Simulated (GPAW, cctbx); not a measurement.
# What do these deviations say about the bonding?

KRb2NiI6, Fm-3m (no. 225), a = 12.0694 Å, b = 12.0694 Å, c = 12.0694 Å, α = 90.00°, β = 90.00°, γ = 90.00°.

```
atom  mult.    x    y       z
  I1     24    0    0  0.7771
 Rb1      8  1/4  1/4     3/4
 Ni1      4    0    0       0
  K1      4  1/2    0       0
```

The cell comes from substitution in a known structure type and wasn't matched to any measured phase.

Absolute values of the static structure factors of the conventional cell from DFT (PBE, GPAW) against free spherical atoms, in electrons:

| hkl | d (Å) | free atoms | crystal |
| --- | --- | --- | --- |
| 111 | 6.968 | 243.16 | 243.66 |
| 020 | 6.035 | 322.21 | 323.49 |
| 022 | 4.267 | 91.11 | 89.89 |
| 131 | 3.639 | 20.61 | 20.28 |
| 222 | 3.484 | 1142.22 | 1143.35 |
| 040 | 3.017 | 1392.27 | 1393.71 |
| 133 | 2.769 | 247.84 | 247.46 |
| 042 | 2.699 | 196.16 | 196.86 |
| 242 | 2.464 | 2.46 | 4.21 |
| 333 | 2.323 | 452.10 | 451.77 |

**Question.** Which way does charge move, and which reflections show it best?

Project each element's phase sum on the total phase. |F| rises if density moves to atoms that scatter in phase and falls if it moves to atoms that scatter against it; the rule is for low angles, since changes of shape take over beyond. Where all elements are in phase the terms compete, and the compactness of the donor's and the acceptor's density matters too.

| hkl | I in phase | Rb in phase | Ni in phase | K in phase | change (e) | (%) |
| --- | --- | --- | --- | --- | --- | --- |
| 111 | +4.1 | 0.0 | +4.0 | -4.0 | +0.50 | +0.2 |
| 020 | +8.5 | -8.0 | +4.0 | +4.0 | +1.28 | +0.4 |
| 022 | -7.1 | +8.0 | +4.0 | +4.0 | -1.22 | -1.3 |
| 131 | +1.2 | 0.0 | -4.0 | +4.0 | -0.33 | -1.6 |
| 222 | +22.6 | +8.0 | -4.0 | -4.0 | +1.13 | +0.1 |
| 040 | +22.2 | +8.0 | +4.0 | +4.0 | +1.44 | +0.1 |
| 133 | +6.5 | 0.0 | -4.0 | +4.0 | -0.38 | -0.2 |
| 042 | +6.7 | -8.0 | +4.0 | +4.0 | +0.70 | +0.4 |

Low-angle reflections that set elements apart and change by more than 0.05 e: 111, 020, 022, 131, 222, 133 and 042. The signs fit a gain of density on I and Ni and a loss on Rb and K. The best witness is 131, -1.6 %, where I enters with +1.2. The real-space density agrees: Voronoi charges I -0.12, Rb +0.30, Ni -0.04, K +0.17 e. The shortest bond, I–Ni, has Δρ = +0.04 e/Å³ at its midpoint. Limits: a ferromagnetic start is the only order tried, and the real ground state may be antiferromagnetic or insulating.

Measured cost of the runs behind these results (KRb2NiI6), on shared hosts:

| program | run | level | atoms | k-mesh | cutoff | hardware | wall time |
| --- | --- | --- | --- | --- | --- | --- | --- |
| GPAW | relaxation | PBE, spin-polarised | 10 | 2×2×2 | 570 eV | 4 MPI ranks of Arm Neoverse V2 | 6 min |
| GPAW | SCF and density | PBE, spin-polarised | 10 | 3×3×3 | 450 eV | 4 MPI ranks of Arm Neoverse V2 | 37 s |
| cctbx | structure factors | – | – | – | – | 1 thread of Arm Neoverse V2 | 0.29 s |

Each time is that of one step. Some steps read the files of earlier runs, which need not all be listed here.

[Outputs are excerpts: Python notices, other lines and further rows are left out; steps that failed or that the build refused (PBEsol, TPSS) are not shown.]

[Logs are printed without paths, hosts, clocks, repeated set-up lines and the standing remarks that a program may print on its own settings, such as how far it seeks lower states.]
